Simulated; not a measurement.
# 1T-HfSSe monolayer in a perpendicular field, part 3 of 3

Aim: how the 1T-HfSSe monolayer screens a field along its normal, and what the field does to its bands. A positive field points along +c.

Plane-wave DFT, PBE-D3(BJ), built-in PAW (the session's first sound run).

So far, gap along the path (eV): step 3 (atoms held, field 0) 0.727; step 5 (field -0.03 V/Å) 0.726; step 6 (field 0.15 V/Å) 0.735; step 7 (field 0.25 V/Å) 0.740; step 8 (field -0.25 V/Å) 0.715.

### Step 10. With spin-orbit coupling, k-mesh 12×12×1

This step: plane-wave DFT, PBE, fully relativistic PAW with spin-orbit coupling.

Heavy atoms split their bands by spin-orbit coupling, so this run uses fully relativistic files and two-component states.

input.yaml reads:

```yaml
crystal:
  lattice:
    - [3.6745319961, 0.0, 0.0]
    - [-1.837265998, 3.1822380556, 0.0]
    - [0.0, 0.0, 21.0368848349]
  atoms:
    - { symbol: Se, position: [0.6666666667, 0.3333333333, 0.4278199967] }
    - { symbol: Hf, position: [0.0, 0.0, 0.5055679136] }
    - { symbol: S, position: [0.3333333333, 0.6666666667, 0.5721800033] }
kpoints:
  mp_grid: { grid: [12, 12, 1] }
  band_path: { path: [[0, 0, 0], [0.12, 0, 0]], npoints: 24 }
hamiltonian:
  xc: pbe
  pseudopotentials: { kind: paw_fr }
magnetization:
  noncollinear: true
  spin_orbit: true
scf:
  occupations: { method: fermi_dirac, width: 0.02585 }
  convergence: { dr2_threshold: 1.0e-09 }
efield:
  axis: 3
  dipole_correction: true
  ramp_position: 0.97
  ramp_width: 0.06
  amplitude: 0
output:
  write_potential: true
  write_density: true
  volumetric_format: npy
```

The run is started by

```console
$ dft run input.yaml --threads 4 --pin off --max-ram 6144MiB --backend cpu --events-out ev --progress --plain --runs-dir out
```

Numbers of over 12 decimals in the logs are rounded to 6 here.

Log:

```text
[...]
non-collinear run that drives no moment, with spin-orbit: no starting moment large enough to seed its density (crystal.atoms[].spin), no starting occupations that ask for one, no magnetisation constraint and no magnetic field, so the semilocal B_xc is pinned to zero
Crystal: 3 atoms, lattice volume = 245.989 Å³
Basis set: ecut = 420 eV, 4799 PW (Γ)
Bands: 58, of which v1, the nominal top of the filled ones, is band 48 counted from 1 (47 counted from 0)
Symmetry: 6 space group operations + 6 with time reversal
[...]
k-points: 19 of 144 (time reversal used)
Projection manifold: j_resolved (fully-relativistic pseudo-atomic orbitals)
[...]
SCF iter   1: F=—  HF=-22116.379293 eV  |F-HF|=—  |Δ(HF+E_count)|=         —  Δρ=2.56e-2  dr2=2.54e0  dr2_m=0.00e0 (ungated)  ethr=3.10e-3  |M|=0.00e0 ∫|m|=0.00e0 μB  |m|>n=0.0e0 m-floor=0.0e0 τ_xc=0.0e0  β_m=0.30  p=0.000 e·Å  D=4.30e-7 V/Å  ΔV_dip=-0.00 eV  dr2_dipole=4.91e-4  V_vac-E_F(+/−)=6.27/6.27 eV  ⟨swp⟩=9.0  Hψ=5626  notcnv=0
[...]
spin=Noncollinear: Resta preconditioning applied to the charge; magnetization (m_x, m_y, m_z) channels mix plain (no charge-response kernel on spin).
SCF iter   2: F=—  HF=-22115.814625 eV  |F-HF|=—  |Δ(HF+E_count)|=   5.65e-1  Δρ=1.44e-2  dr2=6.60e-1  dr2_m=0.00e0 (ungated)  ethr=3.10e-3  |M|=0.00e0 ∫|m|=0.00e0 μB  |m|>n=0.0e0 m-floor=0.0e0 τ_xc=0.0e0  β_m=0.43  p=0.005 e·Å  D=3.60e-3 V/Å  ΔV_dip=-0.08 eV  dr2_dipole=3.40e-4  V_vac-E_F(+/−)=6.05/6.13 eV  ⟨swp⟩=2.9  Hψ=1678  notcnv=0  defer=78
[...]
SCF iter  12: F=-22115.663482 eV  HF=-22115.663482 eV  |F-HF|=3.67e-10  |Δ(HF+E_count)|=  2.80e-10  Δρ=2.80e-7  dr2=3.57e-10  dr2_m=0.00e0 (ungated)  ethr=2.08e-12  |M|=0.00e0 ∫|m|=0.00e0 μB  |m|>n=0.0e0 m-floor=0.0e0 τ_xc=0.0e0  p=0.000 e·Å  D=1.29e-4 V/Å  ΔV_dip=-0.00 eV  dr2_dipole=7.92e-13  V_vac-E_F(+/−)=5.29/5.30 eV  ⟨swp⟩=13.6  Hψ=3820  notcnv=0
SCF 1 converged in 12 iterations: F = -22115.663482 eV  dr2 = 3.57e-10
[...]
SCF converged after 12 iterations
Magnetization: |M| = 0.0000 μB,  M = (+0.0000, +0.0000, +0.0000) μB
Absolute magnetization: 0.0000 μB (∫|m|)
  site 0: m = (+0.0000, +0.0000, +0.0000) μB, |m| = 0.0000 μB  (R = 1.10 Å)
  site 1: m = (+0.0000, +0.0000, +0.0000) μB, |m| = 0.0000 μB  (R = 1.05 Å)
  site 2: m = (+0.0000, +0.0000, +0.0000) μB, |m| = 0.0000 μB  (R = 1.05 Å)
Free energy (F): -22115.663482 eV
[...]
Internal energy: -22115.663482 eV  (E = F + TS)
E sigma→0 (E₀):  -22115.663482 eV
Entropy (-TS):   -0.000000 eV (-0.000 meV/atom)
Fermi energy:    -0.750654 eV
Dipole field:    D = 0.000130 V/Å  (p = 0.000177 e·Å, saw-weighted, corrected)
Work function:   Φ+ = 5.2936 eV   Φ− = 5.2964 eV
[...]
--- Band table (eV; the first three rows and the last of 19) ---
  k-point 0: bands = [... 44 lower, -1.2920, -1.2920, -1.0317, -1.0317, 0.4008, 0.4008, 0.4458, 0.4458, ... 6 higher]
  k-point 1: bands = [... 44 lower, -1.8014, -1.7038, -1.3719, -1.3443, 0.4407, 0.4596, 0.6960, 0.6974, ... 6 higher]
  k-point 2: bands = [... 44 lower, -2.1481, -1.9972, -1.7745, -1.7275, 0.2609, 0.2836, 1.1965, 1.1972, ... 6 higher]
  k-point 18: bands = [... 44 lower, -3.4311, -3.3155, -3.3068, -3.2626, 1.1786, 1.1809, 1.6158, 1.8833, ... 6 higher]
```

Elapsed: 32 s, on 4 threads of Intel Xeon Platinum 8175M at 2.50GHz (Skylake/Cascade Lake), shared host; peak memory 1.7 GiB.

Numbers from this step:

* dipole along the normal: 1.77e-4 e·Å
* gap along the path: 1.419 eV
* smallest direct gap along the path: 1.433 eV
* gap, the smaller of path and mesh: 0.5989 eV

The electronic bands at the labelled points (eV, zero at the Fermi level of the run, which the smearing sets inside the gap):

```csv
point,band 45,band 46,band 47,band 48,band 49,band 50,band 51,band 52
Γ,-0.54,-0.54,-0.28,-0.28,1.15,1.15,1.20,1.20
halfway,-0.82,-0.76,-0.50,-0.48,1.20,1.21,1.33,1.33
end,-1.47,-1.20,-0.81,-0.77,1.14,1.16,1.66,1.66
```

The gap is 0.60 eV. The band edges sampled here don't span that gap, so no ionisation energy or affinity is read off.

### Step 11. Spin splitting near the zone centre, field 0

This step: plane-wave DFT, PBE, fully relativistic PAW with spin-orbit coupling; spin splitting near the zone centre.

Levels that meet at the zone centre are followed outwards; a split that grows in proportion to k gives the Rashba parameter as ΔE/2k.

Numbers from this step:

```yaml
largest_split_over_2k_that_stays_linear_in_k: 0.1148 eV Å
```

Groups of levels that meet at the zone centre and whose split, tested at two k, grows in proportion to k or stays under 1 meV; groups that fail this test are left out. Spin splitting, by row:

```csv
level at the first point (eV from the Fermi level),states,split at k = 0.030 1/A (eV),split over 2k (eV Å)
1.151,2,0.0068,0.1148
1.821,2,0.0021,0.03545
```

### Step 12. With spin-orbit coupling, k-mesh 12×12×1, field 0.3 V/Å

This step: plane-wave DFT, PBE, fully relativistic PAW with spin-orbit coupling.

The same in a field along the normal.

Edit input.yaml of step 10 so:

```diff
@@ -26,3 +26,3 @@
   ramp_width: 0.06
-  amplitude: 0
+  amplitude: 0.3
 output:
```

Log:

```text
[...]
Crystal: 3 atoms, lattice volume = 245.989 Å³
Basis set: ecut = 420 eV, 4799 PW (Γ)
Bands: 58, of which v1, the nominal top of the filled ones, is band 48 counted from 1 (47 counted from 0)
Symmetry: 6 space group operations + 6 with time reversal
[...]
k-points: 19 of 144 (time reversal used)
[...]
k-point 1: bands = [... 44 lower, -1.8278, -1.7333, -1.3979, -1.3712, 0.4230, 0.4444, 0.6789, 0.6802, ... 6 higher]
  k-point 2: bands = [... 44 lower, -2.1770, -2.0274, -1.8023, -1.7563, 0.2443, 0.2697, 1.1785, 1.1789, ... 6 higher]
  k-point 18: bands = [... 44 lower, -3.4531, -3.3638, -3.3385, -3.3169, 1.1656, 1.1685, 1.5894, 1.8599, ... 6 higher]
[key lines of the parts left out:]
SCF converged after 12 iterations
Magnetization: |M| = 0.0000 μB,  M = (+0.0000, +0.0000, +0.0000) μB
Free energy (F): -22115.677984 eV
Fermi energy:    -0.769292 eV
Dipole field:    D = 0.071014 V/Å  (p = 0.096538 e·Å, saw-weighted, corrected)
```

Run time: 33 s. Hardware: 4 threads; peak memory 1.7 GiB; 2.1 min of CPU time.

This step gave:

* dipole along the normal: 0.09654 e·Å
* gap along the path: 1.427 eV
* smallest direct gap along the path: 1.443 eV
* gap, the smaller of path and mesh: 0.6139 eV

The dipole is 0.0965 e·Å, and the gap 0.614 eV.

### Step 13. Spin splitting near the zone centre, field 0.3 V/Å

This step: plane-wave DFT, PBE, fully relativistic PAW with spin-orbit coupling; spin splitting near the zone centre.

Numbers from this step:

| Property | Result |
| --- | --- |
| largest split over 2k that stays linear in k | 0.1266 eV Å |

### Step 14. A changed input

This step: plane-wave DFT, PBE-D3(BJ), built-in PAW.

A run with a changed input: it repeats the earlier run at 0.03 V/Å with efield.dipole_correction from true to false.

input.yaml, the sections that differ from step 12:

```yaml
kpoints:
  mp_grid: { grid: [18, 18, 1] }
  band_path:
    path: [[0, 0, 0], [0.5, 0, 0], [0.33333333, 0.33333333, 0], [0, 0, 0]]
    npoints: 16
hamiltonian:
  xc: pbe
  dispersion: d3bj
scf:
  occupations: { method: fermi_dirac, width: 0.02585 }
  convergence: { dr2_threshold: 1.0e-10 }
efield:
  axis: 3
  dipole_correction: false
  ramp_position: 0.97
  ramp_width: 0.06
  amplitude: 0.03
# crystal, output: as in step 12
# magnetization: removed
```

Log:

```text
[...]
Crystal: 3 atoms, lattice volume = 245.989 Å³
Basis set: ecut = 420 eV, 4799 PW (Γ)
Bands: 29, of which v1, the nominal top of the filled ones, is band 24 counted from 1 (23 counted from 0)
Symmetry: 6 space group operations
[...]
k-points: 37 of 324 (time reversal used)
[...]
SCF iter   1: F=—  HF=-22097.592850 eV  |F-HF|=—  |Δ(HF+E_count)|=         —  Δρ=1.43e-3  dr2=4.35e-2  ethr=1.77e-3  p=-0.012 e·Å  V_vac-E_F(+/−)=5.61/5.02 eV  ⟨swp⟩=7.9  Hψ=4984  notcnv=0
[...]
SCF iter  10: F=-22097.588856 eV  HF=-22097.588856 eV  |F-HF|=4.37e-11  |Δ(HF+E_count)|=   1.21e-9  Δρ=1.71e-7  dr2=4.55e-11  ethr=1.00e-12  p=0.014 e·Å  V_vac-E_F(+/−)=5.63/5.08 eV  ⟨swp⟩=7.3  Hψ=4177  notcnv=0
SCF 1 converged in 10 iterations: F = -22097.588856 eV  dr2 = 4.55e-11
[...]
SCF converged after 10 iterations
Free energy (F): -22097.588856 eV
[...]
Internal energy: -22097.588856 eV  (E = F + TS)
E sigma→0 (E₀):  -22097.588856 eV
Entropy (-TS):   -0.000000 eV (-0.000 meV/atom)
Fermi energy:    -0.821293 eV
Dipole field:    D = 0.009999 V/Å  (p = 0.013593 e·Å, saw-weighted)
Work function:   not extracted (applied field tilts the vacuum); planar V_es + V_field profile in the machine report
[...]
--- Band table (eV; the first three rows and the last of 37) ---
  k-point 0: bands = [... 20 lower, -4.0398, -2.4646, -1.1720, -1.1720, 0.4289, 0.4289, 1.0047, 3.3584, ... 1 higher]
  k-point 1: bands = [... 20 lower, -4.0244, -2.3819, -1.4615, -1.2849, 0.4614, 0.5612, 1.0960, 3.4748, ... 1 higher]
  k-point 2: bands = [... 20 lower, -3.9830, -2.2803, -2.0280, -1.5349, 0.4131, 0.8654, 1.3242, 3.3116, ... 1 higher]
  k-point 36: bands = [... 20 lower, -4.7628, -3.4925, -3.3822, -3.2943, 1.1848, 1.7293, 1.9805, 4.0435, ... 1 higher]
```

Run time: 10 s. Hardware: 4 threads; peak memory 0.72 GiB.

```
                               quantity  this run  earlier run  difference
          dipole along the normal (e·Å)   0.01359      0.01038      0.0032
                gap along the path (eV)    0.7295       0.7290      5.2e-4
smallest direct gap along the path (eV)     1.601        1.601      3.3e-4
```

With the dipole correction off, the periodic images add a field of their own to the typed one.

What moves beyond 0.01 in its unit (for the dipole 0.5 % and 5e-5 e·Å): dipole along the normal (+0.00321 e·Å).

These numbers are not those of the isolated slab.

### Step 15. Summary of results

```yaml
gap_without_field: 0.727 eV
ionisation_energy_upper_face: 5.71 eV
electron_affinity_upper_face: 4.98 eV
equivalent_conductor_thickness_atoms_held: 4.97 Å
largest_split_over_2k_that_stays_linear_in_k_at_0_v_a: 0.115 eV Å
largest_split_over_2k_that_stays_linear_in_k_at_0p3_v_a: 0.127 eV Å
```

What this shows: The induced dipole equals that of a perfect conductor 4.97 Å thick, while the outer atoms lie 3.04 Å apart; an out-of-plane ε follows only once a thickness t is chosen, by 1 − 1/ε = 4.97 Å / t. The gap goes from 0.73 eV to 0.71 eV at -0.25 V/Å. Semilocal functionals give gaps that are too small, and excitons are not included. The field series itself is without spin-orbit coupling.

[Logs are printed without paths, hosts, clocks, repeated set-up lines and the standing remarks that a program may print on its own settings, such as how far it seeks lower states.]

[Hosts, paths, dates, database ids (printed as entryN), source tags and the programs' standing remarks are cut or masked in the printed files.]

[Maps of the electrostatic potential energy from the program leave out the sawtooth potential of an applied field or a dipole correction, so their vacuum need not be flat; planar profiles and work functions include it.]
